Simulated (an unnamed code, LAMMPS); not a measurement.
# Liquid sulfolane at 280 K (120 atoms): cost and accuracy of settings, part 4 of 4

One fixed geometry of liquid sulfolane at 280 K (120 atoms) is solved on a ladder of settings. A setting counts as converged where the r.m.s. difference of forces stays under 1 % of the r.m.s. force.

unnamed code; Kohn-Sham DFT, PBE+D4, PAW (set soft_2), plane waves.

The cell: 16 O, 8 S, 32 C and 64 H. The network of contacts between molecules at the start is that of the classical potential that made the cell. The density was typed from a rule of thumb and may lie off the real one at this temperature. Sampling is at Γ alone, for a cell whose shortest periodic width is 11 Å.

So far. Step 10 (Accuracy high): Forces differ from the reference by 0.015 meV/Å r.m.s., 0.0018 % of their size, well within a tolerance of 1 %. Step 11 (Functional r2SCAN+D4 (500 eV)): Forces differ from the reference by 200 meV/Å r.m.s., 24 % of their size; the pressure by -2.0 GPa and the gap by +0.51 eV. It took 37 s and 11 cycles; the reference's time can't be set against it, since the two runs asked for unlike analyses.

## 14. Distances and neighbours

These statistics describe the geometry on which the runs were made.

Density 1.26 g/cm³, 10.56 Å³ an atom.

g(r), total and by pair (bins of 0.2 Å):

| r (Å) | total | H-H | H-C | H-O | H-S | C-C | C-O |
| --- | --- | --- | --- | --- | --- | --- | --- |
| 1.00 | 2.08 | 0.00 | 7.35 | 0.00 | 0.00 | 0.00 | 0.00 |
| 1.20 | 1.65 | 0.00 | 5.80 | 0.00 | 0.00 | 0.00 | 0.00 |
| 1.40 | 0.69 | 0.00 | 0.00 | 0.00 | 0.00 | 2.26 | 0.00 |
| 1.60 | 0.62 | 0.18 | 0.00 | 0.00 | 0.00 | 8.00 | 0.00 |
| 1.80 | 0.98 | 2.22 | 0.00 | 0.00 | 0.00 | 0.00 | 0.00 |
| 2.00 | 0.32 | 0.07 | 1.04 | 0.00 | 0.00 | 0.00 | 0.00 |
| 2.20 | 1.35 | 0.65 | 3.92 | 0.00 | 0.76 | 0.00 | 0.00 |
| 2.40 | 1.12 | 1.55 | 0.09 | 0.67 | 4.79 | 2.72 | 0.00 |
| 2.60 | 1.54 | 1.95 | 0.46 | 2.15 | 0.00 | 0.86 | 3.69 |
| 2.80 | 0.82 | 0.98 | 0.57 | 1.96 | 0.25 | 0.27 | 0.79 |
| 3.00 | 0.77 | 1.22 | 0.36 | 1.30 | 1.62 | 0.00 | 0.32 |
| 3.20 | 0.62 | 0.51 | 0.84 | 1.24 | 0.39 | 0.00 | 0.38 |
| 3.40 | 1.11 | 0.47 | 1.57 | 2.07 | 0.60 | 0.00 | 2.66 |
| 3.60 | 0.92 | 0.83 | 0.84 | 0.84 | 1.90 | 0.00 | 2.25 |
| 3.80 | 0.91 | 1.33 | 0.69 | 0.61 | 1.50 | 0.47 | 1.29 |
| 4.00 | 0.85 | 1.12 | 0.60 | 0.80 | 0.99 | 0.80 | 1.24 |
| 4.20 | 0.80 | 0.74 | 0.78 | 0.97 | 0.88 | 0.78 | 0.56 |
| 4.40 | 0.99 | 0.94 | 0.80 | 1.62 | 0.71 | 0.92 | 0.87 |
| 4.60 | 0.98 | 0.93 | 1.11 | 1.02 | 0.61 | 0.84 | 0.83 |
| 4.80 | 0.90 | 0.80 | 0.90 | 0.81 | 1.23 | 0.85 | 1.11 |
| 5.00 | 1.01 | 0.84 | 1.16 | 0.96 | 1.14 | 1.15 | 0.79 |
| 5.20 | 1.05 | 1.16 | 1.06 | 0.84 | 1.33 | 0.83 | 0.80 |

Bonds by pair of elements; cutoffs follow the first minimum of g(r), held within bounds set by covalent radii, and pairs that aren't listed don't count as bonded:

| pair A-B | cutoff (Å) | bonds | mean length (Å) | spread (Å) | shortest (Å) | B about A | A about B |
| --- | --- | --- | --- | --- | --- | --- | --- |
| H-C | 1.34 | 64 | 1.10 | 0.027 | 1.04 | 1 | 2 |
| C-C | 1.85 | 24 | 1.52 | 0.028 | 1.45 | 1.5 | 1.5 |
| C-S | 2.21 | 16 | 1.79 | 0.033 | 1.73 | 0.5 | 2 |
| O-S | 1.88 | 16 | 1.45 | 0.021 | 1.42 | 1 | 2 |

How many atoms have how many bonded neighbours:

| element | mean | 1 | 4 |
| --- | --- | --- | --- |
| C | 4 | 0 | 32 |
| H | 1 | 64 | 0 |
| O | 1 | 16 | 0 |
| S | 4 | 0 | 8 |

Bond angles, per cent of each kind in bins of 5°:

| angle (°) | C-C-H | H-C-S | H-C-H | C-S-O | C-C-S |
| --- | --- | --- | --- | --- | --- |
| 95–100 | 0.0 | 3.1 | 0.0 | 0.0 | 0.0 |
| 100–105 | 11.5 | 6.2 | 15.6 | 3.1 | 56.2 |
| 105–110 | 29.2 | 56.2 | 37.5 | 65.6 | 43.8 |
| 110–115 | 37.5 | 34.4 | 34.4 | 28.1 | 0.0 |
| 115–120 | 21.9 | 0.0 | 12.5 | 3.1 | 0.0 |

Bond angles (no mean is given where the spread exceeds 20°):

| angle | count | mean (°) | spread (°) |
| --- | --- | --- | --- |
| C-C-H | 96 | 111 | 4.4 |
| H-C-S | 32 | 109 | 3.4 |
| H-C-H | 32 | 110 | 4.7 |
| C-S-O | 32 | 109 | 2.9 |
| C-C-S | 16 | 105 | 1.6 |

Rings of the network by King's shortest-path rule, up to 12 atoms, one path for each pair of neighbours; H, halogens, alkali and alkaline-earth atoms are left out, and the last column divides by all other atoms, bonded or not:

| ring size (atoms) | rings | per network atom |
| --- | --- | --- |
| 5 | 8 | 0.143 |

With the cutoffs above, all C atoms have 4, all H atoms have 1, all O atoms have 1 and all S atoms have 4 bonded neighbours. The C-C-H angle averages 111° with a spread of 4°. All rings counted have 5 atoms.

A closer look about S2, which bears the longest force: 13 atoms, nearest first, numbered in the order of the input, with positions taken from that point.

| atom | x | y | z | distance (Å) | bonds | Löwdin charge (e) | Fx | Fy | Fz (eV/Å) |
| --- | --- | --- | --- | --- | --- | --- | --- | --- | --- |
| S2 | 0.00 | 0.00 | 0.00 | 0.00 | 4 | 2.04 | -1.88 | 2.64 | 0.51 |
| O1 | 0.95 | -1.00 | -0.35 | 1.42 | 1 | -0.74 | 1.52 | -2.03 | -0.28 |
| O3 | -1.03 | -0.25 | 1.04 | 1.48 | 1 | -0.75 | 1.07 | 0.08 | -0.68 |
| C7 | -0.85 | 0.63 | -1.49 | 1.83 | 4 | -0.46 | -0.90 | -1.27 | 0.33 |
| C4 | 0.95 | 1.58 | 0.29 | 1.87 | 4 | -0.45 | -1.62 | 0.47 | -0.02 |
| H14 | -1.91 | 0.27 | -1.43 | 2.40 | 1 | 0.20 | 0.42 | 0.57 | 0.29 |
| H9 | 0.38 | 2.16 | 1.05 | 2.43 | 1 | 0.20 | 0.39 | -0.43 | -0.04 |
| H15 | -0.50 | 0.09 | -2.37 | 2.43 | 1 | 0.23 | 0.61 | 0.20 | 0.00 |
| H8 | 1.96 | 1.36 | 0.62 | 2.46 | 1 | 0.22 | 0.40 | -0.10 | 0.11 |
| C6 | -0.63 | 2.13 | -1.52 | 2.69 | 4 | -0.28 | 0.44 | -0.36 | 0.84 |
| C5 | 0.83 | 2.37 | -1.03 | 2.72 | 4 | -0.26 | 0.18 | -0.43 | 0.13 |
| H12 | -1.32 | 2.62 | -0.84 | 3.05 | 1 | 0.20 | -0.20 | 0.24 | -0.03 |
| H11 | 1.52 | 1.99 | -1.78 | 3.07 | 1 | 0.19 | 0.14 | -0.22 | -0.11 |

The column of bonds counts only the pairs H-C within 1.34 Å, C-C within 1.85 Å, C-S within 2.21 Å, O-S within 1.88 Å; other neighbours, such as metal atoms beside each other in a compound, aren't counted, and periodic images can show an atom twice.

## 15. Outcome

| Quantity | Value |
| --- | --- |
| free energy per atom | -211.2061 eV/atom |
| pressure | 2.027 GPa |
| r.m.s. force component | 0.8369 eV/Å |
| gap (highest filled to lowest empty level) | 5.586 eV |
| wall time of the 9 DFT runs | 7.8 min |

In words: Tightening the reference moves its forces by 0.0018 % with the preset high at the same cutoff, within the tolerance. No finished run tests a higher cutoff or a denser k-mesh on its own, so convergence there is open. Of the other numerical variants, support functions low (0.66 %) stays within 1 % of the reference; cutoff 300 eV (8.3 %) lies over 1 %. Among the changes of functional, dispersion, potentials or spin set against this reference that can be judged, functional PBE0+D4 moves the forces most, by 287 meV/Å r.m.s. (34 %). Left aside here: spin polarised (0.02 meV/Å). At 120 atoms the run with support functions low takes roughly 5.5 times the time of plane waves (whose run also made extra analyses, so the like-for-like ratio is larger), in 11 SCF cycles against 10. Differences between support functions and plane waves include what basis error the plane-wave run still has. The gap changes by +2.17 eV with PBE0 (besides, the parameters of the dispersion term change with the functional).

The highest filled and lowest empty levels differ by 5.59 eV (at Γ alone); a semilocal functional tends to put such gaps too low. In a disordered cell it changes from sample to sample and from frame to frame. With the cutoffs above, all C atoms have 4, all H atoms have 1, all O atoms have 1 and all S atoms have 4 bonded neighbours.

Caveats: In the spin-polarised runs the search for a state of lower energy was switched off. The force components of 0.84 eV/Å r.m.s. hold both thermal displacement and the mismatch between the potential that made the cell and DFT, above all in bond lengths inside molecules. The pressure of 2.0 GPa is that of one thermal frame, in which the classical model's bond lengths enter as well as the volume, without the kinetic term and with the strain of bonds inside molecules.

Wall times in the study that this comes from, which may hold more runs than are used here (H8C4SO2, 120 atoms), on shared hosts:

| program | run | level | k-mesh | cutoff | hardware | runs | wall time |
| --- | --- | --- | --- | --- | --- | --- | --- |
| unnamed code | SCF and DOS | PBE+D4 | 1×1×1 | 420 eV | 4 threads of Arm Neoverse V2 | 2 | 15 to 16 s each |
| unnamed code | SCF and DOS (altered settings) | PBE+D4 | 1×1×1 | 300 eV | 4 threads of Arm Neoverse V2 | 1 | 10 s |
| unnamed code | SCF and DOS | PBE+D4, low-accuracy support functions | 1×1×1 | 420 eV | 4 threads of Arm Neoverse V2 | 1 | 80 s |
| unnamed code | SCF and DOS | PBE0+D4 | 1×1×1 | 420 eV | 4 threads of Arm Neoverse V2 | 1 | 2.7 min |
| unnamed code | SCF and DOS | r2SCAN+rVV10 | 1×1×1 | 500 eV | 4 threads of Arm Neoverse V2 | 1 | 1.9 min |
| unnamed code | SCF and DOS | BLYP+D4 | 1×1×1 | 420 eV | 4 threads of Arm Neoverse V2 | 1 | 20 s |
| unnamed code | SCF and DOS | PBE+D4, spin-polarised | 1×1×1 | 420 eV | 4 threads of Arm Neoverse V2 | 1 | 16 s |
| unnamed code | SCF and DOS | r2SCAN+D4 | 1×1×1 | 500 eV | 4 threads of Arm Neoverse V2 | 1 | 37 s |

[Hosts, paths, dates, database ids (printed as entryN), source tags and the programs' standing remarks are cut or masked in the printed files.]
